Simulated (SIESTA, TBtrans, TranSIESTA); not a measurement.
# 5 layers of Ta in Cu(111), on the host's in-plane sites (partly relaxed at zero bias, lead layers held): electron transport, part 4 of 4

Aim: how much does the transmission of 5 layers of Ta in Cu(111), on the host's in-plane sites (partly relaxed at zero bias, lead layers held) hang on the level of theory, and what does each level cost? The current runs along the third cell vector; the first and last atoms are layers of the leads.

SIESTA 5.4.2, TranSIESTA 5.4.2 and TBtrans 5.4.2; PBE, numerical atomic orbitals (DZP), PseudoDojo norm-conserving files converted to PSML; periodic bulk run (the session's first sound run).

So far, conductance (G₀): step 5 (transmission at zero bias) 0.365; step 7 (case periodic cell) 0.363; step 9 (case basis SZP, periodic cell) 0.361; step 11 (LDA PseudoDojo norm-conserving, case functional LDA, periodic …) 0.366. Also open channels of the lead: 0.802 in steps 5, 7 and 9.

In doubt: a PseudoDojo file used here is known to give poor structures and forces (step 13), which bears on pressures, cells, forces and phonons.

**13. Transmission at zero bias**

This step: PBE, numerical atomic orbitals (DZP), PseudoDojo norm-conserving files converted to PSML; Hamiltonian of the periodic cell between leads' self-energies (TBtrans 5.4.2).

The input, TBT.fdf:

```
TS.Voltage 0 eV
TBT.HS DEV.TSHS
%block TBT.k
  40 0 0 0.0
  0 40 0 0.0
  0 0 1 0.0
%endblock TBT.k
%block TBT.Contour.line
  from -0.62 eV to 0.62 eV
  delta 0.04 eV
  method mid-rule
%endblock TBT.Contour.line
TBT.T.Bulk true
TBT.DOS.Gf true
TBT.T.Eig 0
TBT.Elecs.Eta 0.0001 eV
%include DEV.fdf
```

Run with:

```bash
$ OMP_NUM_THREADS=1 mpirun -n 4 tbtrans TBT.fdf > dense.tbt0.out
```

The log of the run:

```text
[set-up: chosen lines alone; mixer, timer, moment and ruler lines and repeats of a warning are left out throughout]
                           *  WELCOME TO TBtrans  *
reinit: Reading from file TBT.fdf
reinit: System Label: DEV
tbt: Number of transport k-points = 802
tbt: Electronic temperature (reference)             =  300.0000 K
tbt: No applied bias
tbt:           >> Electrodes <<
tbt: >> Left
tbt:   Chemical shift                               =    0.000000 eV
tbt:   Electronic temperature                       =  300.000000 K
[...]
tbt:   Electronic temperature                       =  300.000000 K
tbt:   Electrode self-energy imaginary Eta          =  0.1000E-03 eV
ts:              >> TBtrans contour <<
 Left principal cell is perfect!
 Right principal cell is perfect!
Region (12): [A]-device
  [ 4 -- 15 ]
  [ 1 -- 3 ]
  [ 4 -- 6 ]
  [ 16 -- 18 ]
  [ 13 -- 15 ]
Region (6): [TRI] device region
tbt: [memory] sum of electrode and sparse: 6.793 MB
tbt: Estimated file size of DEV.TBT.nc: 32.751 MB
[...]
Currents (ensure entire Fermi function window):
Left -> Right, V [V] / I [A]:  0.00000     V /  0.00000     A
Left -> Right, V [V] / P [W]:  0.00000     V /  0.00000     W
```

It took 2.8 min on 4 MPI ranks of Arm Neoverse V1, shared host; peak memory 0.28 GiB.

One spin. Transmission against energy, zero at the Fermi level:

energy (eV), transmission and a bar from the least value:
```
   -0.600      0.299 
   -0.560      0.298 
   -0.480      0.318 ####
   -0.440      0.313 ###
   -0.360      0.339 ########
   -0.320      0.339 ########
   -0.240      0.363 ############
   -0.200      0.357 ###########
   -0.160      0.371 #############
   -0.080      0.351 ##########
   -0.040      0.349 #########
    0.000      0.355 ###########
    0.040      0.369 #############
    0.080      0.371 #############
    0.160      0.386 ################
    0.200      0.388 #################
    0.240      0.407 ####################
    0.320      0.430 #########################
    0.360      0.438 ##########################
    0.440      0.443 ###########################
    0.480      0.447 ############################
    0.560      0.460 ##############################
    0.600      0.455 #############################
```

The conductance is 0.358 G0, 1.8 % under that of the case PBE, DZP. Per area that is a resistance of 0.00207 Ω µm², or 1.13 fΩ m² once the contact resistance of the lead's 0.7864 channels (thermal mean) is taken off.

**14. The ladder of levels**

This step: transmission of one junction over levels of basis, functional and code, with cost (SIESTA post-processed).

The levels are set side by side. They share one geometry, unless a row names other leads, so they differ by the settings that each row names.

Times from shared hosts. Ladder, by row:

```tsv
level	program	T at E_F, sum over listed spins	conductance (G0)	r.m.s. of T(E) from the first row	core-minutes, all zero-bias steps
PBE, DZP	TBtrans	0.3688	0.3647	0	62.14
periodic cell	TBtrans	0.3541	0.3626	0.009924	25.43
basis SZP, periodic cell	TBtrans	0.3672	0.3607	0.01684	10.92
functional LDA, periodic cell	TBtrans	0.3604	0.3655	0.01063	25.53
periodic cell, transverse k mesh 40×40	TBtrans	0.3551	0.3582	0.03868	32.53
```

1e-10 stands for smaller values and for energies where a level's lead has no channel. Transmission against energy, zero at the Fermi level:

```tsv
energy (eV)	PBE, DZP	periodic cell	basis SZP, periodic cell	functional LDA, periodic cell	periodic cell, transverse k mesh …
-0.600	0.278	0.281	0.298	0.289	0.299
-0.520	0.276	0.285	0.292	0.296	0.298
-0.480	0.308	0.333	0.347	0.336	0.318
-0.440	0.358	0.350	0.325	0.342	0.313
-0.360	0.325	0.327	0.316	0.328	0.339
-0.280	0.413	0.414	0.415	0.418	0.363
-0.240	0.428	0.426	0.428	0.442	0.363
-0.200	0.416	0.409	0.399	0.423	0.357
-0.120	0.420	0.427	0.413	0.429	0.351
-0.040	0.360	0.354	0.342	0.367	0.349
0.000	0.369	0.354	0.367	0.360	0.355
0.040	0.350	0.372	0.372	0.356	0.369
0.120	0.341	0.347	0.337	0.347	0.380
0.160	0.372	0.386	0.386	0.387	0.386
0.200	0.362	0.357	0.346	0.365	0.388
0.240	0.358	0.364	0.367	0.363	0.407
0.280	0.370	0.369	0.364	0.378	0.418
0.360	0.379	0.381	0.379	0.381	0.438
0.440	0.417	0.409	0.386	0.409	0.443
0.480	0.412	0.409	0.398	0.411	0.447
0.520	0.410	0.411	0.401	0.414	0.449
0.600	0.425	0.432	0.418	0.434	0.455
```

**15. Outcome**

```yaml
conductance_pbe_dzp: 0.365 G₀
conductance_periodic_cell: 0.363 G₀
conductance_basis_szp_periodic_cell: 0.361 G₀
conductance_functional_lda_periodic_cell: 0.366 G₀
conductance_periodic_cell_transverse_k_mesh_40x40: 0.358 G₀
```

**Reading.** The conductance is 0.365 G0 by PBE, DZP and spans 0.358 (periodic cell, transverse k mesh 40×40) to 0.366 G0 (functional LDA, periodic cell) over the 5 levels of the ladder counted here; side tests aren't counted. So the choice hardly matters here. In the case PBE, DZP the junction passes 45 % of what the lead's channels allow. Among rungs that give a conductance the cost spans 11 to 62 core-minutes on shared hosts, where costs within about 30 % count as alike and the number of cycles enters too; among the ladder's rungs the cheapest within 10 % of the conductance by PBE, DZP is basis SZP, periodic cell, a match at the Fermi level that need not hold over the whole curve. The relaxation did not reach its force limit, so the geometry of all these runs is only partly relaxed. In the case periodic cell T(E) doesn't run one way near the Fermi level; it lies from 0.34 to 0.40 within 0.08 eV. T(E) is not on one transverse mesh throughout (20×20 and 40×40), so differences between cases hold the meshes' errors too. TranSIESTA warns that the electrodes have fewer than the 20 k-points along the current that it recommends. The first level has open boundaries; rungs on a periodic cell are best compared with each other, since against an open run the change of boundary enters too. The film keeps the host's in-plane lattice and layer stacking, a strained phase that need not be stable. fcc stacking is not the stable structure of Ta, so the film is a hypothetical or metastable phase. Spin-orbit coupling is left out. Of the session's 17 records, 4 are not shown: repeated electrode runs and relaxations, cycles of the same form as earlier ones, some side tests of settings, or summaries that rest on unsound runs.

[Logs are printed without paths, hosts, clocks, repeated set-up lines and the standing remarks that a program may print on its own settings, such as how far it seeks lower states.]

[Hosts, paths, dates, database ids (printed as entryN), source tags and the programs' standing remarks are cut or masked in the printed files.]

[The hand estimate by Mott's formula is printed only where it lies within 25 % of the full integral.]
